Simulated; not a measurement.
# What other settings do to the phonons of Ti2NO2 monolayer

Wanted: the effect of changed and faulty phonon settings on Ti2NO2 monolayer.

Program: an electronic-structure code. Level of theory: DFT PBEsol, scalar-relativistic, plane waves, PAW; PAW set soft_1. Results are calculated unless marked as measured.

### 1. The structure

The cell holds 5 atoms: 1 N, 2 Ti and 2 O. Its edges and angles: a = 2.964 Å, b = 2.964 Å, c = 32.600 Å, α = 90.0°, β = 90.0°, γ = 120.0°. Vacuum lies along c.

Structure file:

```cif
data_structure
_symmetry_space_group_name_H-M 'P 1'
_symmetry_Int_Tables_number 1
_cell_length_a 2.9639
_cell_length_b 2.9639
_cell_length_c 32.6000
_cell_angle_alpha 90.000
_cell_angle_beta 90.000
_cell_angle_gamma 120.000
_cell_volume 248.01
loop_
_atom_site_label
_atom_site_type_symbol
_atom_site_fract_x
_atom_site_fract_y
_atom_site_fract_z
_atom_site_occupancy
N1 N 0.00000 0.00000 0.30675 1
Ti2 Ti 0.33333 0.66667 0.34517 1
Ti3 Ti 0.66667 0.33333 0.26833 1
O4 O 0.66667 0.33333 0.37412 1
O5 O 0.33333 0.66667 0.23938 1
```

### 2. Zone-centre response

The cell comes from relaxations at this level that are not shown. The zone centre comes first: it holds the modes that light can see, as far as symmetry allows. No field response is asked, since the mesh shows no gap.

Input file input.yaml:

```yaml
crystal:
  lattice:
    - [2.9638609372, 0.0, 0.0]
    - [-1.4819304686, 2.5667788649, 0.0]
    - [0.0, 0.0, 32.6]
  atoms:
    - { symbol: "N", position: [0.0, 0.0, 0.3067484663] }
    - { symbol: Ti, position: [0.3333333333, 0.6666666667, 0.3451693486] }
    - { symbol: Ti, position: [0.6666666667, 0.3333333333, 0.2683275839] }
    - { symbol: O, position: [0.6666666667, 0.3333333333, 0.3741201157] }
    - { symbol: O, position: [0.3333333333, 0.6666666667, 0.2393768169] }
  periodic: [true, true, false]
kpoints:
  mp_grid: { grid: [18, 18, 1] }
hamiltonian:
  xc: pbesol
  pseudopotentials: { kind: paw, paw: { folder: soft_1 }, xc_functional: pbe }
scf:
  occupations: { method: methfessel_paxton, width: 0.2 }
output:
  eigenvalues: true
phonons:
  method: dfpt
```

On the command line:

```sh
> dft run input.yaml --threads 4 --pin off --max-ram 16384MiB --backend cpu --events-out ev --progress --plain --runs-dir out
```

Numbers of over 12 decimals in the logs are rounded to 6 here.

The log of the run:

```text
Warning: crystal.symmetry: narrowed to the stabiliser of the run's FFT grids — unitary ops 12 → 6. A phonons.method: dfpt run fills in the rows of the dynamical matrix that it does not solve by its symmetry operations, which is exact only for operations that map its FFT grids onto themselves: filled in by any other, the frequencies could depend on the order in which like atoms are typed, or, by more than the grids' own error, on where the crystal sits among the grids' points. Excluded: 6 operations. The run can therefore solve more perturbations, solve them on more k-points, or both, and cost more. [rest of the remark cut]
Engine: dft, aarch64-unknown-linux-gnu
Pseudopotentials: kind: paw
Pseudopotential: N, paw, valence charge 5, recommended cutoff 420 eV (normal), soft_1/N.paw
Pseudopotential: Ti, paw, valence charge 12, recommended cutoff 420 eV (normal), soft_1/Ti.paw
Pseudopotential: O, paw, valence charge 6, recommended cutoff 420 eV (normal), soft_1/O.paw
Functional definition: PBEsol
  exchange = pbesol_x
  correlation = pbesol_c
Crystal: 5 atoms, lattice volume = 248.007 Å³
Basis set: ecut = 420 eV, 4729 PW (Γ), exchange–correlation on 40×40×450 points (8 copies of the dense FFT grid, shifted against one another)
Bands: 26, of which v1, the nominal top of the filled ones, is band 21 counted from 1 (20 counted from 0)
Symmetry: 12 space group operations
k-points: 91 of 324 (irreducible under 2 space group operations, time reversal used)
Non-local potential: N, projectors of the file, l = 0: 2, l = 1: 2, l = 2: 1
Non-local potential: Ti, projectors of the file, l = 0: 3, l = 1: 2, l = 2: 3, l = 3: 1
Non-local potential: O, projectors of the file, l = 0: 2, l = 1: 2, l = 2: 1
PAW form: soft (Blöchl's): semilocal exchange-correlation on the pseudo side does not see the compensation charge
PAW frozen core: N, regenerated for the run's functional, and the local potential with it (the file was generated under x = pbe(κ = 0.804, μ = 0.219515), c = pbe(β = 0.066725))
PAW frozen core: Ti, regenerated for the run's functional, and the local potential with it (the file was generated under x = pbe(κ = 0.804, μ = 0.219515), c = pbe(β = 0.066725))
PAW frozen core: O, regenerated for the run's functional, and the local potential with it (the file was generated under x = pbe(κ = 0.804, μ = 0.219515), c = pbe(β = 0.066725))
PAW one-centre angular grid: N, 110 points (default); XC on 64 Gauss nodes
PAW one-centre angular grid: Ti, 590 points (default); XC on 64 Gauss nodes
PAW one-centre angular grid: O, 110 points (default); XC on 64 Gauss nodes
Initial density: superposition of atomic densities (neutral atoms: chi_scale 0, normalization atom)
Initial wavefunctions: pseudopotential atomic-orbital guess
Functional: x = pbesol(κ = 0.804, μ = 0.123457), c = pbesol(β = 0.046)
SCF iter   1: F=—  HF=-6461.511291 eV  |F-HF|=—  |Δ(HF+E_count)|=         —  Δρ=9.49e-2  dr2=2.47e1  ethr=3.10e-3  ⟨swp⟩=9.4  Hψ=16400  notcnv=0
preconditioner: auto → LDOS  [metal: Δε(μ)=0.089 eV  Ē_g=11.865 eV  σ=0.200 eV  W_gap=0.36  n_scr=20 (ndim 8)  ℏωp=11.8 eV  f_vac=0.760  D(μ)=1.69/eV (n_scr^D=10)  β→1.0]
SCF iter   2: F=—  HF=-6460.077043 eV  |F-HF|=—  |Δ(HF+E_count)|=    1.43e0  S|Δr|=    0.00e0  Δρ=1.08e-1  dr2=2.68e1  ethr=3.10e-3  ⟨swp⟩=5.9  Hψ=8508  notcnv=0  defer=66
SCF iter   3: F=—  HF=-6455.574654 eV  |F-HF|=—  |Δ(HF+E_count)|=    4.50e0  S|Δr|=    0.00e0  Δρ=1.40e-2  dr2=5.86e-1  ethr=3.10e-3  ⟨swp⟩=5.2  Hψ=8378  notcnv=0
SCF iter   4: F=—  HF=-6455.466084 eV  |F-HF|=—  |Δ(HF+E_count)|=   1.09e-1  S|Δr|=    0.00e0  Δρ=5.18e-3  dr2=4.07e-2  ethr=1.43e-3  ⟨swp⟩=3.9  Hψ=6335  notcnv=0  defer=39
SCF iter   5: F=—  HF=-6455.457282 eV  |F-HF|=—  |Δ(HF+E_count)|=   8.80e-3  S|Δr|=    0.00e0  Δρ=1.89e-3  dr2=9.73e-3  ethr=9.92e-5  ⟨swp⟩=3.5  Hψ=5958  notcnv=0  defer=39
SCF iter   6: F=—  HF=-6455.456370 eV  |F-HF|=—  |Δ(HF+E_count)|=   9.12e-4  S|Δr|=    0.00e0  Δρ=2.54e-4  dr2=1.56e-4  ethr=2.37e-5  ⟨swp⟩=3.0  Hψ=4619  notcnv=0  defer=39
SCF iter   7: F=—  HF=-6455.456389 eV  |F-HF|=—  |Δ(HF+E_count)|=   1.84e-5  S|Δr|=    0.00e0  Δρ=1.49e-4  dr2=4.92e-5  ethr=3.81e-7  ⟨swp⟩=3.5  Hψ=5555  notcnv=0  defer=39
SCF iter   8: F=—  HF=-6455.456387 eV  |F-HF|=—  |Δ(HF+E_count)|=   2.05e-6  S|Δr|=    0.00e0  Δρ=1.25e-5  dr2=2.41e-7  ethr=1.20e-7  ⟨swp⟩=3.3  Hψ=5233  notcnv=0  defer=39
SCF iter   9: F=—  HF=-6455.456383 eV  |F-HF|=—  |Δ(HF+E_count)|=   4.15e-6  S|Δr|=    0.00e0  Δρ=9.38e-6  dr2=2.55e-7  ethr=5.88e-10  ⟨swp⟩=4.2  Hψ=6498  notcnv=0  defer=39
SCF iter  10: F=—  HF=-6455.456383 eV  |F-HF|=—  |Δ(HF+E_count)|=   2.28e-8  S|Δr|=    0.00e0  Δρ=1.20e-6  dr2=3.80e-9  ethr=5.88e-10  ⟨swp⟩=2.4  Hψ=3518  notcnv=0  defer=39
SCF iter  11: F=—  HF=-6455.456383 eV  |F-HF|=—  |Δ(HF+E_count)|=   9.83e-9  S|Δr|=    0.00e0  Δρ=5.84e-7  dr2=5.37e-10  ethr=9.28e-12  ⟨swp⟩=3.3  Hψ=5480  notcnv=0  defer=39
SCF iter  12: F=—  HF=-6455.456383 eV  |F-HF|=—  |Δ(HF+E_count)|=   1.34e-9  S|Δr|=    0.00e0  Δρ=1.60e-7  dr2=3.96e-11  ethr=1.31e-12  ⟨swp⟩=3.9  Hψ=5762  notcnv=0  defer=39
SCF iter  13: F=-6455.456383 eV  HF=-6455.456383 eV  |F-HF|=8.19e-12  |Δ(HF+E_count)|=  4.37e-11  S|Δr|=    0.00e0  Δρ=3.80e-8  dr2=2.58e-12  ethr=1.00e-12  ⟨swp⟩=16.7  Hψ=20397  notcnv=0
SCF 1 converged in 13 iterations: F = -6455.456383 eV  dr2 = 2.58e-12
  greatest PAW one-centre occupation: 0.998 electrons in one spin orbital (limit 2), on the Ti atom at site 2 (counted from 0), in its partial waves of l = 0
DFPT response loops at Γ: preconditioner auto → none (partly filled bands, converged f_vac=0.778); β = 0.50; Broyden in place of MSR1
SCF converged after 13 iterations
Stability not checked: this state was not tested for a lower state beside it, because cold or Methfessel-Paxton smearing, or corrected tetrahedra, fill the levels in a way that the test cannot read (fill_not_monotonic; see scf.lower_state_search)
Free energy (F): -6455.456383 eV
Harris-Foulkes:  -6455.456383 eV  (|F-HF|=8.19e-12)
Internal energy: -6455.447985 eV  (E = F + TS)
E sigma→0 (E₀):  -6455.454283 eV
Entropy (-TS):   -0.008398 eV (-1.680 meV/atom)
Fermi energy:    -5.821950 eV
--- Per-component energies (eV) ---
  E_band       = -1076.431288
  E_kinetic    = 1026.227218
  E_local      = -128757.806153  (includes V_loc(G=0)·N_el)
  E_nonlocal   = 260.349948
  E_hartree    = 63696.496764
  E_xc         = -433.290586
  E_vxc        = -549.731490  (∫ρ·V_xc dr)
  E_paw        = -2468.246307  (= ΣΔE_a)
  E_vpaw       = -448.466536  (= ΣTr[D̂ρ^β])
  E_aug_tail   = 0.002235  (compensation charges beyond the density's cutoff)
  E_ewald      = 60220.441454
  E_core_change = 0.377444  (= ΣΔE_core)
  E_smearing   = -0.008398  (= −TS)
  E_closure    = -0.000000  (closes the sum)
  Σ components = -6455.456383   (vs F -6455.456383, Δ=0.00e0)
--- Band table (eV; the first three rows and the last of 91) ---
  k-point 0: bands = [... 17 lower, -8.6229, -8.0855, -8.0855, -5.7904, -5.7904, -5.0033, -4.7943, -4.7943, ... 1 higher]
  k-point 1: bands = [... 17 lower, -8.5335, -8.3365, -8.2085, -5.7216, -5.6587, -5.1304, -4.7890, -4.6244, ... 1 higher]
  k-point 2: bands = [... 17 lower, -8.9591, -8.4948, -8.3593, -5.7279, -5.3688, -5.1145, -4.7419, -4.4008, ... 1 higher]
  k-point 90: bands = [... 17 lower, -9.9496, -9.7707, -9.4196, -5.5297, -4.7647, -4.4002, -4.0982, -3.8510, ... 1 higher]
--- Phonons (Γ-DFPT): 10 representative perturbations + reference, on 91 of 324 k-points (Σ response iterations 66) ---
  ASR residual: 6.305e-5 → 0.000e0 eV/Å²; symmetrization residual: 7.596e-6 eV/Å²
  The last average, over the group as it would stand without the narrowing to the FFT grids, took up to 1.201e-6 eV/Å² of the zone centre's force constants
  ASR residual per site (eV/Å²): 6.31e-5 4.36e-5 4.21e-5 2.99e-5 2.95e-5
  Γ frequencies (cm⁻¹): -108.41 -108.41 0.00 0.00 0.00 243.41 243.41 295.73 350.82 350.82 501.57 501.57 596.23 606.06 665.69
  non-analytic LO–TO correction: not included (Born effective charges unavailable; polar crystals: no LO–TO splitting at Γ)
```

Wall time 4.3 min (4 threads of Arm Neoverse V1, shared host); peak memory 2.2 GiB; 16 min of CPU time.

In the SCF lines HF is the Harris–Foulkes energy and dr2 the Hartree energy of the density residual, in eV; the loop may stop once dr2 is under the threshold and the program's other checks hold. Hψ counts applications of the Hamiltonian.

This run has no spin polarisation, although Ti can carry a moment.

This step gave:

| Property | Result |
| --- | --- |
| gap on the k-mesh | 0 eV |
| sum-rule residual before enforcement | 6.31e-5 eV/Å² |
| point group | -3m |
| area per atom | 1.522 Å² |
| highest optical mode at the zone centre (no LO-TO term) | 665.7 cm⁻¹ |
| lowest optical zone-centre mode | -108.4 cm⁻¹ |

Patterns of degenerate modes are one choice out of their space. Modes at Γ, with each element's share of the kinetic energy (negative means imaginary):

```tsv
mode	frequency (cm⁻¹)	symmetry	N %	Ti %	O %
1	-108.4	Eg	0	94	6
2	-108.4	Eg	0	94	6
3	0.0	acoustic	10	68	23
4	0.0	acoustic	10	68	23
5	0.0	acoustic	10	68	23
6	243.4	Eg	0	6	94
7	243.4	Eg	0	6	94
8	295.7	A1g	0	67	33
9	350.8	Eu	8	31	61
10	350.8	Eu	8	31	61
11	501.6	Eu	82	1	17
12	501.6	Eu	82	1	17
13	596.2	A2u	20	10	70
14	606.1	A1g	0	33	67
15	665.7	A2u	70	23	7
```

Displacements in mode 2 (-108.4 cm⁻¹), the largest set to 1:
```
N1   0.00  0.00  0.00
Ti2  0.34  1.00  0.00
Ti3 -0.34 -1.00  0.00
O4  -0.15 -0.45  0.00
O5   0.15  0.45  0.00
```

Displacements in mode 8 (295.7 cm⁻¹), the largest set to 1:
```
N1   0.00  0.00  0.00
Ti2  0.00  0.00  0.82
Ti3  0.00  0.00 -0.82
O4   0.00  0.00  1.00
O5   0.00  0.00 -1.00
```

Before it was imposed, the acoustic sum rule was missed by 6.3e-5 eV/Å². Small misses are needed for a sound result but don't prove that mesh and cutoff are converged. The lowest optical mode is imaginary, 108.4i cm⁻¹, so the energy falls along it.

### 3. Response at finite wavevector

Stability and thermal properties need the whole zone. Linear response on a 4×4×1 q mesh gives force constants as far as a supercell of that size would.

input.yaml: that of step 2 with these lines changed.

```diff
@@ -13,3 +13,3 @@
 kpoints:
-  mp_grid: { grid: [18, 18, 1] }
+  mp_grid: { grid: [20, 20, 1] }
 hamiltonian:
@@ -23 +23,10 @@
   method: dfpt
+  qmesh: [4, 4, 1]
+  temperatures: { t_max: 1000, t_step: 50 }
+  qpath:
+    path:
+      - [0.0, 0.0, 0.0]
+      - [0.5, 0.0, 0.0]
+      - [0.33333333, 0.33333333, 0.0]
+      - [0.0, 0.0, 0.0]
+    npoints: 10
```

The log of the run:

```text
[...]
Crystal: 5 atoms, lattice volume = 248.007 Å³
Basis set: ecut = 420 eV, 4729 PW (Γ), exchange–correlation on 40×40×450 points (8 copies of the dense FFT grid, shifted against one another)
Bands: 26, of which v1, the nominal top of the filled ones, is band 21 counted from 1 (20 counted from 0)
Symmetry: 12 space group operations
k-points: 44 of 400 (irreducible under 6 space group operations, time reversal used)
[...]
SCF iter   1: F=—  HF=-6461.512425 eV  |F-HF|=—  |Δ(HF+E_count)|=         —  Δρ=9.49e-2  dr2=2.47e1  ethr=3.10e-3  ⟨swp⟩=9.3  Hψ=7924  notcnv=0
[...]
SCF iter  14: F=-6455.456336 eV  HF=-6455.456336 eV  |F-HF|=6.37e-12  |Δ(HF+E_count)|=  6.30e-10  S|Δr|=    0.00e0  Δρ=1.92e-8  dr2=6.02e-13  ethr=1.00e-12  ⟨swp⟩=15.9  Hψ=9773  notcnv=0
SCF 1 converged in 14 iterations: F = -6455.456336 eV  dr2 = 6.02e-13
[...]
phonons: the bands overlap, so this run is a metal and interpolates without the dipole-dipole term. If the crystal is really an insulator or semiconductor, its LO-TO splitting is missing
NSCF: frozen V_eff on 44 k-points
[...]
DFPT response loops at q = (0, 0, 0) (fractional): preconditioner auto → none (partly filled bands, converged f_vac=0.778); β = 0.50; Broyden in place of MSR1
[...]
SCF converged after 14 iterations
[...]
Free energy (F): -6455.456336 eV
[...]
Internal energy: -6455.447577 eV  (E = F + TS)
E sigma→0 (E₀):  -6455.454146 eV
Entropy (-TS):   -0.008758 eV (-1.752 meV/atom)
Fermi energy:    -5.821465 eV
[...]
--- Band table (eV; the first three rows and the last of 44) ---
  k-point 0: bands = [... 17 lower, -8.6227, -8.0852, -8.0852, -5.7900, -5.7900, -5.0030, -4.7939, -4.7939, ... 1 higher]
  k-point 1: bands = [... 17 lower, -8.5475, -8.2922, -8.1863, -5.7304, -5.6817, -5.1172, -4.7900, -4.6469, ... 1 higher]
  k-point 2: bands = [... 17 lower, -8.8206, -8.4310, -8.3862, -5.7095, -5.4294, -5.1397, -4.7581, -4.4430, ... 1 higher]
  k-point 43: bands = [... 17 lower, -10.2288, -9.7129, -9.5777, -5.2342, -4.7667, -4.7458, -3.9297, -3.8025, ... 1 higher]
--- Phonons (Γ-DFPT): 10 representative perturbations + reference (Σ response iterations 54) ---
  ASR residual: 2.034e-5 → 0.000e0 eV/Å²; symmetrization residual: 3.692e-6 eV/Å²
[...]
ASR residual per site (eV/Å²): 6.90e-6 6.04e-6 8.70e-6 2.03e-5 1.99e-5
[...]
--- Phonons (arbitrary-q DFPT): 4 irreducible q on the 4×4×1 mesh ---
  q = [0.0000, 0.0000, 0.0000] (star 1, of the zone-centre solve; hermiticity 2.66e-7, symmetrization 2.14e-13, taken by the last average 1.05e-7): -110.16 -110.16 -0.00 -0.00 -0.00 242.72 242.72 295.70 350.88 350.88 501.57 501.57 596.22 606.41 665.58
  q = [0.0000, 0.2500, 0.0000] (star 6, 15 solved perturbations on 210 of 400 k-point pairs; hermiticity 7.20e-7, symmetrization 2.09e-8, taken by the last average 1.59e-7): -224.65 -88.22 122.50 164.00 235.61 243.91 282.90 342.71 357.59 373.97 479.12 480.84 558.56 559.84 628.09
[...]
q = [0.2500, 0.2500, 0.0000] (star 6, 10 solved perturbations in 3050 linear systems a pass and spin channel, the states on 400 of 400 k-point pairs; hermiticity 2.28e-7, symmetrization 7.05e-11, taken by the last average 1.73e-7): -195.38 77.88 219.50 223.10 278.22 297.22 391.30 406.57 427.52 438.20 479.50 530.81 539.95 548.67 610.01
  sum rule: each row above includes the acoustic sum rule's correction from the zone centre's row sums; it moved no ω² by more than (0.59 cm⁻¹)²
  mesh force constants: q→R imaginary residual 2.78e-18; ASR residual 2.034e-5 → 0.000e0 eV/Å²; symmetrization residual 5.329e-15 eV/Å²
  interpolated dispersion: 31 rows × 15 modes
  density of states and harmonic sums: on the 24×24×1 q-mesh, interpolated from the force constants of a 4×4×1 supercell (no non-analytic term)
  largest difference from the sums on the solved wave vectors: F 5.54e-2 eV, S 7.70e-5 and C_V 2.47e-5 eV/K
  zero-point energy: 0.322011 eV/cell   skipped modes (ω ≤ 0): 75, of them read as no rigid motion or as one in doubt: 72 (1.181e0 modes/cell left out, lowest -250.16 cm⁻¹)   left out of the sums: 7.91e-2 of the cell's modes: C_V's classical limit lies that fraction below 3 k_B per atom; for a crystal, a wire or a layer, F and S can be off by more, and a phonons.interpolated_qmesh denser along its periods is the remedy for the sampling
```

Run time: 28 min. Hardware: 4 threads; peak memory 5.2 GiB.

This step gave:

* sum-rule residual before enforcement: 2.03e-5 eV/Å²
* lowest frequency on the path: -250.2 cm⁻¹
* highest frequency on the path or at a solved wavevector: 665.6 cm⁻¹
* highest optical mode at the zone centre (no LO-TO term): 665.6 cm⁻¹
* lowest optical zone-centre mode: -110.2 cm⁻¹
* lowest mode on the q mesh (acoustic modes at Γ apart): -224.7 cm⁻¹

Frequencies (cm⁻¹) solved at each irreducible wavevector; negative means imaginary. Frequencies by wavevector, by row:

```tsv
q in reciprocal lattice units	star	mode 1	mode 2	mode 3	mode 4	mode 13	mode 14	mode 15
0 0 0	1	-110.2	-110.2	0	0	596.2	606.4	665.6
0 0.25 0	6	-224.7	-88.2	122.5	164	558.6	559.8	628.1
0 -0.5 0	3	54.3	193.5	196.2	228.8	534.1	553.5	632.7
0.25 0.25 0	6	-195.4	77.9	219.5	223.1	540	548.7	610
```

Symmetry leaves 4 wavevectors to solve. The lowest mode among them, the acoustic zeros apart, lies at q = (0, 0.25, 0) and is imaginary, 224.7i cm⁻¹, so the energy falls along it. Between them the interpolated path dips to 250i cm⁻¹.

### 4. Test: a supercell key

The change under test: a supercell key. Against the base run the input also has no q mesh, a 18×18×1 k mesh and a cap on SCF iterations.

This step: DFT PBEsol, scalar-relativistic, plane waves, PAW.

input.yaml, the sections that differ from step 3:

```yaml
kpoints:
  mp_grid: { grid: [18, 18, 1] }
scf:
  occupations: { method: methfessel_paxton, width: 0.2 }
  max_iter: 100
phonons:
  method: dfpt
  supercell: [2, 2, 2]
# crystal, hamiltonian, output: as in step 3
```

The log of the run:

```text
Error: invalid value for `phonons.supercell`: set with method: dfpt — a finite-displacement knob: the key is read under method: fd alone, which displaces atoms in that supercell; dfpt displaces nothing. How far the force constants reach is set under fd by supercell's repeats or qmesh's divisions, and under dfpt by the divisions of qmesh, the mesh of wave vectors that it solves, the costly one; without qmesh dfpt forms no density of states and no thermodynamic sums. Remove supercell
```

Elapsed: 0.03 s, on 4 threads; peak memory 0.033 GiB.

The program refused the input before any cycle.

The program's message: “Error: invalid value for `phonons.supercell`: set with method: dfpt — a finite-displacement knob: the key is read under method: fd alone, which displaces atoms in that supercell; dfpt displaces nothin …”

The fault put into the input: a supercell asked of linear response.

[end of part 1 of 2]

[Logs are printed without paths, hosts, clocks, repeated set-up lines and the standing remarks that a program may print on its own settings, such as how far it seeks lower states.]

[Hosts, paths, dates, database ids (printed as entryN), source tags and the programs' standing remarks are cut or masked in the printed files.]
